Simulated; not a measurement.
# Metal on semiconductor: Si/CoSi2, part 3 of 5

Wanted: barrier heights, local density of states and T(E) for Si/CoSi2. The semiconductor is Si diamond(111), undoped, with its far face capped by hydrogen, and the metal is CoSi2 fluorite(111), in direct contact. After relaxation the nearest pair at the metal is Si–Si at 2.38 Å, along the normal. The common net has a side of 3.868 Å, which strains the semiconductor by +0.0 % and the metal by +2.1 %, against typed lattice constants near PBE's. The first steps treat the bulk crystals alone.

PBE DFT, plane waves, PAW files (the session's first sound run).

So far. Step 4 (Relaxing the interfaces): The largest force component on a free atom ends at 0.0066 eV/Å. At one or more of this run's solves the program warned of density in the dipole ramp over its bound, where dipole, forces and levels can be off.

### 5. T(E) from the semiconductor into the metal, atomic planes in the barrier 6, gap between the electrodes 11.84 Å

This step: PBE DFT, plane waves, PAW files; ballistic transmission by layer matching between semi-infinite leads.

System of this step: Si/CoSi2. The cell holds 54 atoms: 44 Si, 9 Co and 1 H. Cell: a = 3.868 Å, b = 3.868 Å, c = 96.207 Å, α = 90.0°, β = 90.0°, γ = 120.0°. Regions: left electrode, 20 atoms (20 Si); barrier, 6 atoms (6 Si); right electrode, 27 atoms (18 Si and 9 Co). Vacuum lies along c.

The semiconductor is one lead and the metal the other. The lead's open channels mark its band edges against the Fermi level.

Contents of input.yaml:

```yaml
crystal:
  lattice:
    - [3.868, 0.0, 0.0]
    - [-1.934, 3.3497862618, 0.0]
    - [0.0, 0.0, 96.207361623]
  atoms:
    - { symbol: Si, position: [0.66666667, 0.33333333, 0.1611103323] }
    - { symbol: Si, position: [0.0, 0.0, 0.1693166534] }
    - { symbol: Si, position: [0.0, 0.0, 0.1939356167] }
    - { symbol: Si, position: [0.33333333, 0.66666667, 0.2021419378] }
    - { symbol: Si, position: [0.33333333, 0.66666667, 0.2267609012] }
    - { symbol: Si, position: [0.66666667, 0.33333333, 0.2349672223] }
    - { symbol: Si, position: [0.66666667, 0.33333333, 0.2595861856] }
    - { symbol: Si, position: [0.0, 0.0, 0.2677925067] }
    - { symbol: Si, position: [0.0, 0.0, 0.2924114701] }
    - { symbol: Si, position: [0.33333333, 0.66666667, 0.3006177912] }
    - { symbol: Si, position: [0.33333333, 0.66666667, 0.3252367545] }
    - { symbol: Si, position: [0.66666667, 0.33333333, 0.3334430756] }
    - { symbol: Si, position: [0.66666667, 0.33333333, 0.3580620389] }
    - { symbol: Si, position: [0.0, 0.0, 0.3662683601] }
    - { symbol: Si, position: [0.0, 0.0, 0.3908873234] }
    - { symbol: Si, position: [0.33333333, 0.66666667, 0.3990936445] }
    - { symbol: Si, position: [0.33333333, 0.66666667, 0.4237126078] }
    - { symbol: Si, position: [0.66666667, 0.33333333, 0.4319189289] }
    - { symbol: Si, position: [0.66666667, 0.33333333, 0.4565292302] }
    - { symbol: Si, position: [0.0, 0.0, 0.464718317] }
    - { symbol: Si, position: [0.0, 0.0, 0.4893260316] }
    - { symbol: Si, position: [0.33333333, 0.66666667, 0.4975113348] }
    - { symbol: Si, position: [0.33333333, 0.66666667, 0.522135181] }
    - { symbol: Si, position: [0.66666667, 0.33333333, 0.5303241061] }
    - { symbol: Si, position: [0.66666667, 0.33333333, 0.5549506693] }
    - { symbol: Si, position: [0.0, 0.0, 0.5630730917] }
    - { symbol: Si, position: [0.0, 0.0, 0.5878289912] }
    - { symbol: Co, position: [0.33333333, 0.66666667, 0.5940156342] }
    - { symbol: Si, position: [0.66666667, 0.33333333, 0.6006571143] }
    - { symbol: Si, position: [0.33333333, 0.66666667, 0.6171316695] }
    - { symbol: Co, position: [0.66666667, 0.33333333, 0.6247583841] }
    - { symbol: Si, position: [0.0, 0.0, 0.6323850988] }
    - { symbol: Si, position: [0.66666667, 0.33333333, 0.6488596539] }
    - { symbol: Co, position: [0.0, 0.0, 0.6564863686] }
    - { symbol: Si, position: [0.33333333, 0.66666667, 0.6641130833] }
    - { symbol: Si, position: [0.0, 0.0, 0.6805876384] }
    - { symbol: Co, position: [0.33333333, 0.66666667, 0.6882143531] }
    - { symbol: Si, position: [0.66666667, 0.33333333, 0.6958410678] }
    - { symbol: Si, position: [0.33333333, 0.66666667, 0.7123156229] }
    - { symbol: Co, position: [0.66666667, 0.33333333, 0.7199423376] }
    - { symbol: Si, position: [0.0, 0.0, 0.7275690523] }
    - { symbol: Si, position: [0.66666667, 0.33333333, 0.7440436074] }
    - { symbol: Co, position: [0.0, 0.0, 0.7516703221] }
    - { symbol: Si, position: [0.33333333, 0.66666667, 0.7592970367] }
    - { symbol: Si, position: [0.0, 0.0, 0.7757715919] }
    - { symbol: Co, position: [0.33333333, 0.66666667, 0.7833983066] }
    - { symbol: Si, position: [0.66666667, 0.33333333, 0.7910250212] }
    - { symbol: Si, position: [0.33333333, 0.66666667, 0.8074995764] }
    - { symbol: Co, position: [0.66666667, 0.33333333, 0.815126291] }
    - { symbol: Si, position: [0.0, 0.0, 0.8227530057] }
    - { symbol: Si, position: [0.66666667, 0.33333333, 0.8392275608] }
    - { symbol: Co, position: [0.0, 0.0, 0.8468542755] }
    - { symbol: Si, position: [0.33333333, 0.66666667, 0.8544809902] }
    - { symbol: H, position: [0.66666667, 0.33333333, 0.1455190098] }
kpoints:
  mp_grid: { grid: [8, 8, 1] }
scf:
  occupations: { method: fermi_dirac, width: 0.1 }
  max_iter: 150
hamiltonian:
  xc: pbe
efield:
  axis: 3
  dipole_correction: true
output:
  transmission:
    kmesh: [12, 12]
    e_range: [-2.5, 2.5]
    de: 0.05
    leads: [[8, 10], [39, 42]]
  dos: { projected: true, e_range: [-6, 5], de: 0.05 }
  write_potential: true
  write_density: true
  volumetric_format: npy
  elf: true
```

On the command line:

```
$ dft run input.yaml --threads 8 --pin off --max-ram 24576MiB --backend cpu --events-out ev --progress --plain --runs-dir out
```

Numbers of over 12 decimals in the logs are rounded to 6 here.

Output:

```text
[...]
Crystal: 54 atoms, lattice volume = 1246.556 Å³
Basis set: ecut = 420 eV, 24561 PW (Γ)
Bands: 219, of which v1, the nominal top of the filled ones, is band 165 counted from 1 (164 counted from 0)
Symmetry: 6 space group operations
[...]
k-points: 10 of 64 (time reversal used)
[...]
SCF iter   1: F=—  HF=-74137.557652 eV  |F-HF|=—  |Δ(HF+E_count)|=         —  Δρ=6.32e-3  dr2=1.37e1  ethr=1.77e-3  p=-0.068 e·Å  D=-9.91e-3 V/Å  ΔV_dip=0.95 eV  dr2_dipole=1.53e0  V_vac-E_F(+/−)=4.61/3.66 eV  ⟨swp⟩=9.8  Hψ=12158  notcnv=0  defer=80
[...]
SCF iter  16: F=-74137.464584 eV  HF=-74137.464584 eV  |F-HF|=2.92e-8  |Δ(HF+E_count)|=   5.99e-8  Δρ=1.31e-6  dr2=6.00e-8  ethr=3.03e-11  p=-0.044 e·Å  D=-6.35e-3 V/Å  ΔV_dip=0.61 eV  dr2_dipole=2.84e-9  V_vac-E_F(+/−)=4.96/4.35 eV  ⟨swp⟩=21.4  Hψ=8740  notcnv=0
SCF 1 converged in 16 iterations: F = -74137.464584 eV  dr2 = 6.00e-8
[...]
transmission: 112 of 1064 steps passed
transmission: 215 of 1064 steps passed
[...]
transmission: 1064 of 1064 steps passed
WARN: The output density's exchange-correlation potential varies sharply where the density is thin. Do not read a vacuum level from v_tot or v_xc, or from such a field of the output density. On a cell that repeats whose density bears no net charge and no dipole along the vacuum's axis use v_es (v_loc + v_h of the components); under efield.dipole_correction with no amplitude use v_es + v_field, which holds any externa [...]
SCF converged after 16 iterations
Free energy (F): -74137.464584 eV
[...]
Internal energy: -74137.082615 eV  (E = F + TS)
E sigma→0 (E₀):  -74137.273600 eV
Entropy (-TS):   -0.381968 eV (-7.073 meV/atom)
Fermi energy:    4.907653 eV
Dipole field:    D = -0.006323 V/Å  (p = -0.043561 e·Å, saw-weighted, corrected)
Work function:   Φ+ = 4.9581 eV   Φ− = 4.3498 eV
[...]
--- Band table (eV; the first three rows and the last of 10) ---
  k-point 0: bands = [... 161 lower, 6.0917, 6.0917, 6.1169, 6.1663, 6.2260, 6.2851, 6.3344, 6.4200, ... 50 higher]
  k-point 1: bands = [... 161 lower, 5.7287, 5.7999, 6.0124, 6.1402, 6.3517, 6.3886, 6.4454, 6.5585, ... 50 higher]
  k-point 2: bands = [... 161 lower, 4.8054, 4.8099, 5.1203, 5.4004, 5.4395, 5.7315, 5.7799, 5.8661, ... 50 higher]
  k-point 9: bands = [... 161 lower, 4.0863, 4.2177, 4.3466, 4.4430, 4.4494, 4.4831, 4.4886, 4.9749, ... 50 higher]
--- Transmission ---
  basis      : 121 plane waves across, 56 finite elements along
  points     : 19, standing for a mesh of 12 x 12
  energies   : 101 from -2.500000 to 2.500000 eV about the Fermi level, 0.050000 eV apart; the leads are filled to 0.000000 eV, and channels, transmission and decay are at 0.000000 eV
  crystal 0  : Si2, at the sites [8, 10], period 3.1580 Å, over 42.63 Å; its Hamiltonian steps by up to 2.0 meV
    offset         : up to 0.0000 Å between an atom of the period and one for which it stands
    channels       : 0.000000e0 a spin
    conductance    : none, the energies end too early or step too widely for 300 K: set another output.transmission.e_range or a lower de, or, where they end at an eighth of basis.ecutwfc, a higher one
    slowest decay  : 0.0800 /Å at (0.0000, 0.0000)
  crystal 1  : Si2Co1, at the sites [39, 42], period 3.0525 Å, over 25.44 Å; its Hamiltonian steps by up to 7.4 meV
[...]
channels       : 1.270833e0 a spin
[...]
slowest decay  : 0.0676 /Å at (0.4167, 0.0833)
  junction   : crystal 0 to crystal 1, 36.03 to 67.74 Å
    transmission   : 0.000000e0 a spin
[...]
```

Run time: 4.2 min. Hardware: 8 threads of Arm Neoverse V2, shared host; peak memory 9.6 GiB; 31 min of CPU time.

Reading the cycles: dr2 is the Hartree energy of the density residual (eV), the measure of convergence; HF is the Harris–Foulkes estimate of the energy, which meets the free energy F at convergence.

This step gave:

```
free energy                                         : -74137.4646 eV
Fermi energy                                        : 4.908 eV
level to which the leads are filled                 : 0 eV from the Fermi level
transmission at the Fermi level (a spin, zone mean) : 0
channels of the lower lead                          : 0
channels of the upper lead                          : 1.271
potential step in the lower lead                    : 2 meV
potential step in the upper lead                    : 7.4 meV
work function, upper face                           : 4.958 eV
work function, lower face                           : 4.350 eV
dipole along the normal                             : -0.04356 e·Å
dipole's counter field                              : -0.006323 V/Å
```

One spin. Table of transmission, zone mean by energy, zero at the Fermi level:

```
energy (eV)  transmission, zone mean
     -2.400                    0.530
     -2.200                    0.483
     -2.000                    0.498
     -1.800                    0.476
     -1.700                    0.524
     -1.600                    0.479
     -1.400                    0.287
     -1.300                    0.344
     -1.200                    0.191
     -1.000                    0.174
     -0.800                    0.101
     -0.600                   0.0443
     -0.400                   0.0155
     -0.200                        0
      0.000                        0
      0.200                        0
      0.400                        0
      0.600                   0.0157
      0.800                        0
      1.000                   0.0309
      1.200                   0.0525
      1.400                   0.0517
      1.600                    0.278
      1.800                    0.421
      2.000                    0.665
      2.200                    0.911
      2.400                     1.12
```

One spin. Open channels, zone mean against energy, zero at the Fermi level:

```csv
energy (eV),lower lead,upper lead
-2.400,1.76,1.15
-2.200,1.55,1.44
-2.000,1.59,1.55
-1.800,1.38,2.10
-1.600,1.34,1.79
-1.400,0.938,1.24
-1.200,0.604,1.72
-1.000,0.562,1.63
-0.800,0.312,1.67
-0.600,0.146,1.94
-0.400,0.104,1.79
-0.200,0,1.60
0.000,0,1.27
0.200,0,1.23
0.400,0.0417,0.979
0.600,0.208,0.986
0.800,0.417,0.681
1.000,0.667,0.597
1.200,0.861,0.639
1.400,1.19,0.569
1.600,1.40,0.965
1.800,1.99,0.965
2.000,2.19,1.22
2.200,2.19,1.56
2.400,2.03,1.83
```

Projected DOS an atom over height of the atomic layer and energy from the Fermi level. Layers: H Si Si Si Si Si Si Si Si Si Si Si Si Si Si Si Si Si Si Si Si Si Si Si Si Si Si Si Co Si Si Co Si Si Co Si Si Co Si Si Co Si Si Co Si Si Co Si Si Co Si Si Co Si; projections on atoms miss part of the total, and the computed bands can run out at the top of the range; a column is the mean of 4 neighbouring layers, the last of those left over.

Values in states/eV, 22 rows by 14 columns, each cell a mean:
```
0.06 0.07 0.07 0.07 0.07 0.07 0.06 0.05 0.05 0.04 0.05 0.06 0.07 0.06
0.25 0.26 0.27 0.26 0.27 0.27 0.31 0.28 0.30 0.30 0.29 0.29 0.37 0.36
0.41 0.47 0.46 0.48 0.47 0.47 0.48 0.45 0.50 0.52 0.49 0.51 0.50 0.46
0.61 0.70 0.76 0.74 0.74 0.73 0.62 0.40 0.36 0.34 0.35 0.33 0.28 0.27
0.45 0.50 0.46 0.48 0.47 0.49 0.49 0.28 0.28 0.27 0.26 0.32 0.38 0.34
0.51 0.59 0.60 0.58 0.59 0.58 0.53 0.45 0.53 0.55 0.54 0.52 0.45 0.33
0.41 0.65 0.63 0.62 0.63 0.62 0.45 0.41 0.41 0.40 0.44 0.41 0.38 0.48
0.17 0.30 0.29 0.29 0.29 0.29 0.23 0.16 0.15 0.14 0.14 0.14 0.17 0.54
0.05 0.13 0.15 0.14 0.14 0.12 0.16 0.19 0.16 0.14 0.16 0.14 0.15 0.35
0.00 0.01 0.02 0.02 0.02 0.02 0.19 0.35 0.24 0.26 0.29 0.27 0.27 0.52
0.01 0.01 0.02 0.02 0.02 0.02 0.11 0.52 0.46 0.48 0.57 0.47 0.48 1.00
0.09 0.13 0.15 0.15 0.15 0.14 0.22 1.03 0.76 0.74 1.09 0.75 0.68 1.18
0.23 0.35 0.35 0.33 0.35 0.35 0.35 1.72 0.88 0.90 1.60 0.88 0.95 2.48
0.45 0.63 0.61 0.62 0.61 0.63 0.51 2.20 1.26 1.24 2.24 1.23 1.24 1.91
0.57 0.67 0.67 0.68 0.67 0.67 0.64 1.07 0.61 0.61 0.99 0.64 0.61 1.29
0.60 0.73 0.74 0.72 0.74 0.74 0.72 0.75 0.55 0.55 0.75 0.56 0.54 0.87
0.51 0.60 0.59 0.60 0.58 0.58 0.57 0.62 0.59 0.60 0.72 0.57 0.61 0.66
0.47 0.61 0.60 0.59 0.59 0.61 0.53 0.81 0.94 0.94 1.08 0.94 0.93 0.61
0.56 0.46 0.48 0.49 0.49 0.46 0.44 0.72 0.54 0.54 0.54 0.55 0.51 0.32
0.13 0.16 0.16 0.16 0.15 0.15 0.24 0.39 0.37 0.37 0.36 0.38 0.36 0.21
0.10 0.15 0.15 0.14 0.15 0.15 0.21 0.28 0.27 0.28 0.25 0.27 0.30 0.17
0.15 0.21 0.20 0.22 0.21 0.21 0.24 0.25 0.26 0.25 0.23 0.26 0.26 0.16
```
Columns: height of the atomic layer (Å) from 16.1 to 81.8 (not evenly spaced); rows upwards: energy from the Fermi level (eV) from -6 to 5.

Electrostatic potential energy in the ca plane at fractional y = 0.333, with atoms of Si and Co and H within 0.2 Å of it. With pseudopotentials it is smooth inside the atoms' cores, unlike the true potential.

Ten even steps from '0' (-30 eV) to '9' (10 eV), each cell a mean:
```
99999999999999999999998777889999999999999887
99999999999999999999887311489999999999999862
99999999999999999997245000168999999999999720
99999999999999999996134000068999999999999720
99999999999999999999887200479999999999999851
99999999999999999999998766789999999999999886
99999999999999999999999988889999888889999888
99999999999999999999999998888998877788998888
99999999999999999999999998888998877788998888
99999999999999999999999988888999888889999888
```
Columns run along c (16.0 Å, from fractional 0.07 to 0.24 of the cell; values clipped at the 3rd and 97th percentile), rows up along a (3.9 Å). Atoms in or near the plane, at fractional coordinates: Si at (0.16, 0.67), Si at (0.23, 0.67), H at (0.15, 0.67).

Valence density in the ca plane at fractional y = 0.333, with atoms of Si and Co and H within 0.2 Å of it. It is the smooth field of the valence electrons, not physical close to the nuclei.

Ten steps, logarithmic in the rise over the least value, from '0' (0.0 e/Å³) to '9' (1.2 e/Å³), each cell a mean:
```
00000000000000000023455677765434556554345677
00000000000000000135777777765333344433334677
00000000000000000247998756765322233322234676
00000000000000000247999755765322233322234676
00000000000000000135777777765322334433234677
00000000000000000123456677765434455554345677
00000000000000000011234567765445667765445667
00000000000000000000123456665555678776555666
00000000000000000000123456665555678876555666
00000000000000000001234566665445677765445667
```
Columns run along c (16.0 Å, from fractional 0.07 to 0.24 of the cell), rows up along a (3.9 Å). Atoms in or near the plane, at fractional coordinates: Si at (0.16, 0.67), Si at (0.23, 0.67), H at (0.15, 0.67).

ELF in the ca plane at fractional y = 0.333, with atoms of Si and Co and H within 0.2 Å of it. It is the smooth field of the valence electrons, not physical close to the nuclei.

Ten even steps from '0' (0.00 × 1e-1) to '9' (10.00 × 1e-1), each cell a mean:
```
00000000000000002578764578874111345531113688
00000000000000037999997446763100011110003576
00000000000000158999999523453000000000002443
00000000000000268999999533342000000000002442
00000000000000147999998435763100011100003576
00000000000000013688875578873111245431113688
00000000000000000122212468764223578763223578
00000000000000000000001256653334789975333456
00000000000000000000000246543334799975333455
00000000000000000011112467764223578864223577
```
Columns run along c (16.0 Å, from fractional 0.07 to 0.24 of the cell), rows up along a (3.9 Å). Atoms in or near the plane, at fractional coordinates: Si at (0.16, 0.67), Si at (0.23, 0.67), H at (0.15, 0.67).

The semiconductor's channels close between -0.30 and +0.35 eV. In the worse lead the potential repeats within 7.4 meV, which the program lets pass.

(Continued in part 4 of 5.)

[Logs are printed without paths, hosts, clocks, repeated set-up lines and the standing remarks that a program may print on its own settings, such as how far it seeks lower states.]

[Hosts, paths, dates, database ids (printed as entryN), source tags and the programs' standing remarks are cut or masked in the printed files.]
